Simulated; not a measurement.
**CaVO3 (cubic perovskite) (Pm-3m): how robust is the cRPA U?**

Wanted: the sensitivity and cost of U and J for CaVO3 (cubic perovskite) (Pm-3m).

Calculated with an electronic-structure code; constrained RPA on LDA, plane waves, PAW.

Report form: the programs' logs are mostly left out.

The structure was built from a prototype and need not be the compound's stable phase.

## (1) Starting point

The structure is cubic, space group Pm-3m (No. 221). Conventional cell: a = 3.717 Å, b = 3.717 Å, c = 3.717 Å, α = 90.00°, β = 90.00°, γ = 90.00°. Nearest to Ca lie 12 O at 2.63 Å. V has 6 O at 1.86 Å nearest. Nearest to O lie 2 V at 1.86 Å and 4 Ca at 2.63 Å. Farther neighbours and most contacts between anions are not listed.

The structure was relaxed with LDA. The structure type comes from a generator and need not be one that this composition takes. The structure was generated from a model, not taken from a measurement. The runs that relaxed it are not among those shown. The program's search for lower electronic states was switched off, so nothing shows that the state found is the lowest. The default PAW set here is soft_2. Its files were made with PBE.

## (2) Base: V t2g, bands v1 to c2, 6×6×6 mesh, medium accuracy

Constrained RPA screens the interaction with every transition except those inside the target bands, which a later many-body model would treat itself.

The input, input.yaml:

```yaml
crystal:
  lattice:
    - [0.0, -3.71685633, 0.0]
    - [0.0, 0.0, 3.71685633]
    - [-3.71685633, 0.0, 0.0]
  atoms:
    - { symbol: Ca, position: [0.0, 0.0, 0.0] }
    - { symbol: V, position: [0.5, 0.5, 0.5] }
    - { symbol: O, position: [0.5, 0.5, 0.0] }
    - { symbol: O, position: [0.5, 0.0, 0.5] }
    - { symbol: O, position: [0.0, 0.5, 0.5] }
kpoints:
  mp_grid: { grid: [6, 6, 6] }
hamiltonian:
  xc: lda
scf:
  occupations: { method: gaussian, width: 0.08 }
  n_extra_bands: 19
  max_iter: 150
  lower_state_search: "off"
output:
  crpa:
    kmesh: [6, 6, 6]
    target_bands: [v1, c2]
    projections: [{ species: V, l: d, shell: 3, orbitals: [dxz, dyz, dxy] }]
  local_orbitals:
    kmesh: [6, 6, 6]
    orbitals: [{ species: V, l: d, shell: 3, orbitals: [dxz, dyz, dxy] }]
    window: { bands: [v1, c2] }
    seedname: lo
```

On the command line:

```
dft run input.yaml --threads 4 --pin off --max-ram 14745MiB --backend cpu --events-out ev --progress --plain --runs-dir out
```

Elapsed: 2.4 min, on 4 threads of Arm Neoverse V1, shared host; peak memory 0.68 GiB.

Numbers from this step:

```
U                                                 : 3.327 eV
U prime (inter-orbital)                           : 2.480 eV
J                                                 : 0.4072 eV
bare V                                            : 15.99 eV
bare J                                            : 0.5489 eV
stated bound on U                                 : 0.004518 eV
U over bare V                                     : 0.2081
electrons in the window                           : 1.000
head of the constrained inverse dielectric matrix : 0.1720
least eigenvalue of the projection's overlap      : 0.6987
target functions                                  : 3
bands in the sums                                 : 46
r.m.s. miss of the model bands                    : 0.004112 eV
width of the target bands                         : 2.881 eV
weight of the projected orbitals in the window    : 0.7727
```

On the V t2g shell, screening brings the on-site interaction from 16.0 eV down to U = 3.33 eV.

## (3) Changed: 4×4×4 mesh

input.yaml, the sections that differ from step 2:

```yaml
output:
  crpa:
    kmesh: [4, 4, 4]
    target_bands: [v1, c2]
    projections: [{ species: V, l: d, shell: 3, orbitals: [dxz, dyz, dxy] }]
# crystal, kpoints, hamiltonian, scf: as in step 2
```

Wall time 24 s (4 threads); peak memory 0.5 GiB.

This step gave:

| Quantity | Value |
| --- | --- |
| U | 3.335 eV |
| U prime (inter-orbital) | 2.484 eV |
| J | 0.4088 eV |
| bare V | 16.06 eV |
| bare J | 0.5510 eV |
| stated bound on U | 0.004439 eV |
| U over bare V | 0.2077 |
| electrons in the window | 1.0000 |
| head of the constrained inverse dielectric matrix | 0.1640 |
| least eigenvalue of the projection's overlap | 0.6987 |
| target functions | 3 |
| bands in the sums | 46 |
| width of the target bands | 2.881 eV |
| weight of the projected orbitals in the window | 0.7727 |

On the V t2g shell, screening brings the on-site interaction from 16.1 eV down to U = 3.34 eV.

## (4) Changed: 8×8×8 mesh

Edit input.yaml of step 3 so:

```diff
@@ -22,3 +22,3 @@
   crpa:
-    kmesh: [4, 4, 4]
+    kmesh: [8, 8, 8]
     target_bands: [v1, c2]
```

Run time: 10 min. Hardware: 4 threads; peak memory 1 GiB; 38 min of CPU time.

This step gave:

| Property | Result |
| --- | --- |
| U | 3.334 eV |
| U prime (inter-orbital) | 2.487 eV |
| J | 0.4071 eV |
| bare V | 15.98 eV |
| bare J | 0.5487 eV |
| stated bound on U | 0.004581 eV |
| U over bare V | 0.2086 |
| electrons in the window | 1.000 |
| head of the constrained inverse dielectric matrix | 0.1750 |
| least eigenvalue of the projection's overlap | 0.6987 |
| target functions | 3 |
| bands in the sums | 46 |
| width of the target bands | 2.881 eV |
| weight of the projected orbitals in the window | 0.7727 |

On the V t2g shell, screening brings the on-site interaction from 16.0 eV down to U = 3.33 eV.

## (5) Changed: 2×2×2 mesh

Edit input.yaml of step 4 so:

```diff
@@ -22,3 +22,3 @@
   crpa:
-    kmesh: [8, 8, 8]
+    kmesh: [2, 2, 2]
     target_bands: [v1, c2]
```

The job ended after 4.1 s (4 threads; peak memory 0.44 GiB; 14 s of CPU time).

This step gave:

* U: 3.651 eV
* U prime (inter-orbital): 2.737 eV
* J: 0.4384 eV
* bare V: 16.95 eV
* bare J: 0.5838 eV
* stated bound on U: 0.004397 eV
* U over bare V: 0.2154
* electrons in the window: 1.0000
* head of the constrained inverse dielectric matrix: 0.1285
* least eigenvalue of the projection's overlap: 0.6987
* target functions: 3
* bands in the sums: 46
* width of the target bands: 2.881 eV
* weight of the projected orbitals in the window: 0.7727

On the V t2g shell, screening brings the on-site interaction from 17.0 eV down to U = 3.65 eV.

## (6) Changed: smooth pair densities

Edit input.yaml of step 5 so:

```diff
@@ -22,4 +22,5 @@
   crpa:
-    kmesh: [2, 2, 2]
+    kmesh: [6, 6, 6]
     target_bands: [v1, c2]
     projections: [{ species: V, l: d, shell: 3, orbitals: [dxz, dyz, dxy] }]
+    pair_densities: pseudo
```

Elapsed: 2.4 min, on 4 threads; peak memory 0.61 GiB; 8.9 min of CPU time.

Numbers from this step:

```
U                                                 : 3.348 eV
U prime (inter-orbital)                           : 2.472 eV
J                                                 : 0.4205 eV
bare V                                            : 15.99 eV
bare J                                            : 0.5489 eV
stated bound on U                                 : 0.008132 eV
U over bare V                                     : 0.2094
electrons in the window                           : 1.000
head of the constrained inverse dielectric matrix : 0.1721
least eigenvalue of the projection's overlap      : 0.6987
target functions                                  : 3
bands in the sums                                 : 46
width of the target bands                         : 2.881 eV
weight of the projected orbitals in the window    : 0.7727
```

On the V t2g shell, screening brings the on-site interaction from 16.0 eV down to U = 3.35 eV.

## (7) Changed: sums over states

Edit input.yaml of step 6 so:

```diff
@@ -25,2 +25,4 @@
     projections: [{ species: V, l: d, shell: 3, orbitals: [dxz, dyz, dxy] }]
-    pair_densities: pseudo
+    accuracy: sum_over_states
+    n_empty_bands: 42
+    ecut_chi: 136
```

Wall time 18 s (4 threads); peak memory 0.68 GiB; 66 s of CPU time.

This variant gives U = 3.43 eV against 3.33 eV. It is a finite sum over empty states with no bound on its error and stays out of the table below.

## (8) Changed: a wide Fermi-Dirac smearing

Edit input.yaml of step 7 so:

```diff
@@ -16,3 +16,3 @@
 scf:
-  occupations: { method: gaussian, width: 0.08 }
+  occupations: { method: fermi_dirac, width: 1.0 }
   n_extra_bands: 19
@@ -25,4 +25 @@
     projections: [{ species: V, l: d, shell: 3, orbitals: [dxz, dyz, dxy] }]
-    accuracy: sum_over_states
-    n_empty_bands: 42
-    ecut_chi: 136
```

Elapsed: 1.7 s, on 4 threads; peak memory 0.52 GiB.

The self-consistent loop converged; the step after it was not made. The program's words: cRPA refused: cRPA: band v10 at k-index 0 must be full below output.crpa.target_bands = [v1, c2] or empty above, but its occupation deviates by 4.09e-3 of a full band (tolerance 1e-3). Include the band in the window or, for the tail of a fermi_dirac temperature, lower scf.occupations.width or leave the width out

The fault put into this input: a wide Fermi-Dirac smearing.

## (9) Changed: volume +6 %

The cell differs from the one that the last finished run ended in (a 3.717 → 3.790 Å, b 3.717 → 3.790 Å, c 3.717 → 3.790 Å).

Edit input.yaml of step 8 so:

```diff
@@ -2,5 +2,5 @@
   lattice:
-    - [0.0, -3.71685633, 0.0]
-    - [0.0, 0.0, 3.71685633]
-    - [-3.71685633, 0.0, 0.0]
+    - [0.0, -3.7897543732, 0.0]
+    - [0.0, 0.0, 3.7897543732]
+    - [-3.7897543732, 0.0, 0.0]
   atoms:
@@ -16,3 +16,3 @@
 scf:
-  occupations: { method: fermi_dirac, width: 1.0 }
+  occupations: { method: gaussian, width: 0.08 }
   n_extra_bands: 19
@@ -25 +25,6 @@
     projections: [{ species: V, l: d, shell: 3, orbitals: [dxz, dyz, dxy] }]
+  local_orbitals:
+    kmesh: [6, 6, 6]
+    orbitals: [{ species: V, l: d, shell: 3, orbitals: [dxz, dyz, dxy] }]
+    window: { bands: [v1, c2] }
+    seedname: lo
```

It took 2.5 min on 4 threads; peak memory 0.69 GiB.

This step gave:

- U: 3.246 eV
- U prime (inter-orbital): 2.394 eV
- J: 0.4085 eV
- bare V: 16.07 eV
- bare J: 0.5536 eV
- stated bound on U: 0.004526 eV
- U over bare V: 0.2020
- electrons in the window: 1.0000
- head of the constrained inverse dielectric matrix: 0.1684
- least eigenvalue of the projection's overlap: 0.7074
- target functions: 3
- bands in the sums: 46
- r.m.s. miss of the model bands: 0.003694 eV
- width of the target bands: 2.618 eV
- weight of the projected orbitals in the window: 0.7774

On the V t2g shell, screening brings the on-site interaction from 16.1 eV down to U = 3.25 eV.

## (10) Changed: potentials

This step: constrained RPA on LDA, plane waves, norm-conserving pseudopotentials.

input.yaml, the sections that differ from step 9:

```yaml
crystal:
  lattice:
    - [0.0, -3.71685633, 0.0]
    - [0.0, 0.0, 3.71685633]
    - [-3.71685633, 0.0, 0.0]
  atoms:
    - { symbol: Ca, position: [0.0, 0.0, 0.0] }
    - { symbol: V, position: [0.5, 0.5, 0.5] }
    - { symbol: O, position: [0.5, 0.5, 0.0] }
    - { symbol: O, position: [0.5, 0.0, 0.5] }
    - { symbol: O, position: [0.0, 0.5, 0.5] }
hamiltonian:
  xc: lda
  pseudopotentials: { kind: nc }
output:
  crpa:
    kmesh: [6, 6, 6]
    target_bands: [v1, c2]
    projections: [{ species: V, l: d, shell: 3, orbitals: [dxz, dyz, dxy] }]
# kpoints, scf: as in step 9
```

It took 6.9 min on 4 threads; peak memory 1.5 GiB; 26 min of CPU time.

This step gave:

| Quantity | Value |
| --- | --- |
| U | 3.349 eV |
| U prime (inter-orbital) | 2.506 eV |
| J | 0.4062 eV |
| bare V | 15.97 eV |
| bare J | 0.5486 eV |
| stated bound on U | 0.004824 eV |
| U over bare V | 0.2097 |
| electrons in the window | 1.0000 |
| head of the constrained inverse dielectric matrix | 0.1741 |
| least eigenvalue of the projection's overlap | 0.7020 |
| target functions | 3 |
| bands in the sums | 46 |
| width of the target bands | 2.896 eV |
| weight of the projected orbitals in the window | 0.7754 |

On the V t2g shell, screening brings the on-site interaction from 16.0 eV down to U = 3.35 eV.

## (11) Changed: volume +3 %

This step: constrained RPA on LDA, plane waves, PAW.

The cell differs from the one that the last finished run ended in (a 3.717 → 3.754 Å, b 3.717 → 3.754 Å, c 3.717 → 3.754 Å).

Edit input.yaml of step 10 so:

```diff
@@ -2,5 +2,5 @@
   lattice:
-    - [0.0, -3.71685633, 0.0]
-    - [0.0, 0.0, 3.71685633]
-    - [-3.71685633, 0.0, 0.0]
+    - [0.0, -3.7536592812, 0.0]
+    - [0.0, 0.0, 3.7536592812]
+    - [-3.7536592812, 0.0, 0.0]
   atoms:
@@ -15,3 +15,2 @@
   xc: lda
-  pseudopotentials: { kind: nc }
 scf:
@@ -26 +25,6 @@
     projections: [{ species: V, l: d, shell: 3, orbitals: [dxz, dyz, dxy] }]
+  local_orbitals:
+    kmesh: [6, 6, 6]
+    orbitals: [{ species: V, l: d, shell: 3, orbitals: [dxz, dyz, dxy] }]
+    window: { bands: [v1, c2] }
+    seedname: lo
```

Elapsed: 2.3 min, on 4 threads; peak memory 0.68 GiB.

This step gave:

* U: 3.288 eV
* U prime (inter-orbital): 2.438 eV
* J: 0.4080 eV
* bare V: 16.03 eV
* bare J: 0.5515 eV
* stated bound on U: 0.004531 eV
* U over bare V: 0.2051
* electrons in the window: 1.0000
* head of the constrained inverse dielectric matrix: 0.1703
* least eigenvalue of the projection's overlap: 0.7047
* target functions: 3
* bands in the sums: 46
* r.m.s. miss of the model bands: 0.003879 eV
* width of the target bands: 2.744 eV
* weight of the projected orbitals in the window: 0.7752

On the V t2g shell, screening brings the on-site interaction from 16.0 eV down to U = 3.29 eV.

## (12) Changed: volume -3 %

The cell differs from the one that the last finished run ended in (a 3.754 → 3.679 Å, b 3.754 → 3.679 Å, c 3.754 → 3.679 Å).

Edit input.yaml of step 11 so:

```diff
@@ -2,5 +2,5 @@
   lattice:
-    - [0.0, -3.7536592812, 0.0]
-    - [0.0, 0.0, 3.7536592812]
-    - [-3.7536592812, 0.0, 0.0]
+    - [0.0, -3.6793097596, 0.0]
+    - [0.0, 0.0, 3.6793097596]
+    - [-3.6793097596, 0.0, 0.0]
   atoms:
```

The job ended after 2.2 min (4 threads; peak memory 0.67 GiB).

This step gave:

| Quantity | Value |
| --- | --- |
| U | 3.362 eV |
| U prime (inter-orbital) | 2.518 eV |
| J | 0.4059 eV |
| bare V | 15.93 eV |
| bare J | 0.5458 eV |
| stated bound on U | 0.004388 eV |
| U over bare V | 0.2110 |
| electrons in the window | 1.000 |
| head of the constrained inverse dielectric matrix | 0.1735 |
| least eigenvalue of the projection's overlap | 0.6906 |
| target functions | 3 |
| bands in the sums | 46 |
| r.m.s. miss of the model bands | 0.004386 eV |
| width of the target bands | 3.028 eV |
| weight of the projected orbitals in the window | 0.7699 |

On the V t2g shell, screening brings the on-site interaction from 15.9 eV down to U = 3.36 eV.

## (13) Changed: potentials

input.yaml, the sections that differ from step 12:

```yaml
crystal:
  lattice:
    - [0.0, -3.71685633, 0.0]
    - [0.0, 0.0, 3.71685633]
    - [-3.71685633, 0.0, 0.0]
  atoms:
    - { symbol: Ca, position: [0.0, 0.0, 0.0] }
    - { symbol: V, position: [0.5, 0.5, 0.5] }
    - { symbol: O, position: [0.5, 0.5, 0.0] }
    - { symbol: O, position: [0.5, 0.0, 0.5] }
    - { symbol: O, position: [0.0, 0.5, 0.5] }
hamiltonian:
  xc: lda
  pseudopotentials: { kind: paw, source: dft }
output:
  crpa:
    kmesh: [6, 6, 6]
    target_bands: [v1, c2]
    projections: [{ species: V, l: d, shell: 3, orbitals: [dxz, dyz, dxy] }]
# kpoints, scf: as in step 12
```

Elapsed: 5 min, on 4 threads; peak memory 1.3 GiB; 19 min of CPU time.

This step gave:

```yaml
u: 3.324 eV
u_prime_inter_orbital: 2.480 eV
j: 0.4063 eV
bare_v: 15.98 eV
bare_j: 0.5490 eV
stated_bound_on_u: 0.005615 eV
u_over_bare_v: 0.2080
electrons_in_the_window: 1.0000
head_of_the_constrained_inverse_dielectric_matrix: 0.1720
least_eigenvalue_of_the_projection_s_overlap: 0.6989
target_functions: 3
bands_in_the_sums: 46
width_of_the_target_bands: 2.891 eV
weight_of_the_projected_orbitals_in_the_window: 0.7727
```

On the V t2g shell, screening brings the on-site interaction from 16.0 eV down to U = 3.32 eV.

## (14) Changed: volume -6 %

The cell differs from the one that the last finished run ended in (a 3.717 → 3.641 Å, b 3.717 → 3.641 Å, c 3.717 → 3.641 Å).

Edit input.yaml of step 13 so:

```diff
@@ -2,5 +2,5 @@
   lattice:
-    - [0.0, -3.71685633, 0.0]
-    - [0.0, 0.0, 3.71685633]
-    - [-3.71685633, 0.0, 0.0]
+    - [0.0, -3.640980829, 0.0]
+    - [0.0, 0.0, 3.640980829]
+    - [-3.640980829, 0.0, 0.0]
   atoms:
@@ -15,3 +15,2 @@
   xc: lda
-  pseudopotentials: { kind: paw, source: dft }
 scf:
@@ -26 +25,6 @@
     projections: [{ species: V, l: d, shell: 3, orbitals: [dxz, dyz, dxy] }]
+  local_orbitals:
+    kmesh: [6, 6, 6]
+    orbitals: [{ species: V, l: d, shell: 3, orbitals: [dxz, dyz, dxy] }]
+    window: { bands: [v1, c2] }
+    seedname: lo
```

It took 2.2 min on 4 threads; peak memory 0.66 GiB; 8.3 min of CPU time.

Numbers from this step:

```
U                                                 : 3.393 eV
U prime (inter-orbital)                           : 2.554 eV
J                                                 : 0.4042 eV
bare V                                            : 15.87 eV
bare J                                            : 0.5422 eV
stated bound on U                                 : 0.004409 eV
U over bare V                                     : 0.2138
electrons in the window                           : 1.0000
head of the constrained inverse dielectric matrix : 0.1748
least eigenvalue of the projection's overlap      : 0.6815
target functions                                  : 3
bands in the sums                                 : 46
r.m.s. miss of the model bands                    : 0.004674 eV
width of the target bands                         : 3.188 eV
weight of the projected orbitals in the window    : 0.7667
```

On the V t2g shell, screening brings the on-site interaction from 15.9 eV down to U = 3.39 eV.

## (15) Side by side

Times are wall times on 4 threads of Arm Neoverse V1, shared host, good to a factor of about two.

```
                  run  bare V (eV)  U (eV)  J (eV)  bound on U (eV)  width (eV)     time
        target window        15.99   3.327   0.407           0.0045        2.88  2.4 min
           4×4×4 mesh        16.06   3.335   0.409           0.0044        2.88     24 s
           8×8×8 mesh        15.98   3.334   0.407           0.0046        2.88   10 min
           2×2×2 mesh        16.95   3.651   0.438           0.0044        2.88    4.1 s
smooth pair densities        15.99   3.348   0.420           0.0081        2.88  2.4 min
          volume +6 %        16.07   3.246   0.408           0.0045        2.62  2.5 min
           potentials        15.97   3.349   0.406           0.0048        2.90  6.9 min
          volume +3 %        16.03   3.288   0.408           0.0045        2.74  2.3 min
          volume -3 %        15.93   3.362   0.406           0.0044        3.03  2.2 min
           potentials        15.98   3.324   0.406           0.0056        2.89    5 min
          volume -6 %        15.87   3.393   0.404           0.0044        3.19  2.2 min
```

## (16) Results

```json
{"target window": "U 3.33 eV, J 0.41 eV", "4×4×4 mesh": "U 3.34 eV, J 0.41 eV", "8×8×8 mesh": "U 3.33 eV, J 0.41 eV", "2×2×2 mesh": "U 3.65 eV, J 0.44 eV", "smooth pair densities": "U 3.35 eV, J 0.42 eV", "volume +6 %": "U 3.25 eV, J 0.41 eV", "potentials": "U 3.32 eV, J 0.41 eV", "volume +3 %": "U 3.29 eV, J 0.41 eV", "volume -3 %": "U 3.36 eV, J 0.41 eV", "volume -6 %": "U 3.39 eV, J 0.40 eV"}
```

In words: 4×4×4 mesh moves U by +0.01 eV (within the solver's bounds, for the mean over orbitals) at 0.17 times the time. 8×8×8 mesh moves U by +0.01 eV (within the solver's bounds, for the mean over orbitals) at 4.2 times the time. 2×2×2 mesh moves U by +0.32 eV at 0.029 times the time. Smooth pair densities moves U by +0.02 eV. Volume +6 % moves U by −0.08 eV. Potentials moves U by +0.02 eV at 2.9 times the time. Volume +3 % moves U by −0.04 eV. Volume -3 % moves U by +0.04 eV. Potentials moves U by −0.002 eV (within the solver's bounds, for the mean over orbitals) at 2.1 times the time. Volume -6 % moves U by +0.07 eV. The printed bound covers the solver alone, not the mesh. The parent state is non-magnetic and the interaction static (zero frequency); U depends on the window and the orbitals, so it belongs to this model alone.

[Paths, hosts, dates, memory and timing lines, banners, echoed tables and standing remarks are left out of the program output.]

[Logs are printed without paths, hosts, clocks, repeated set-up lines and the standing remarks that a program may print on its own settings, such as how far it seeks lower states.]

[Runs of the session that timed out or met a known fault of the program may be left out.]

[Hosts, paths, dates, database ids (printed as entryN), source tags and the programs' standing remarks are cut or masked in the printed files.]
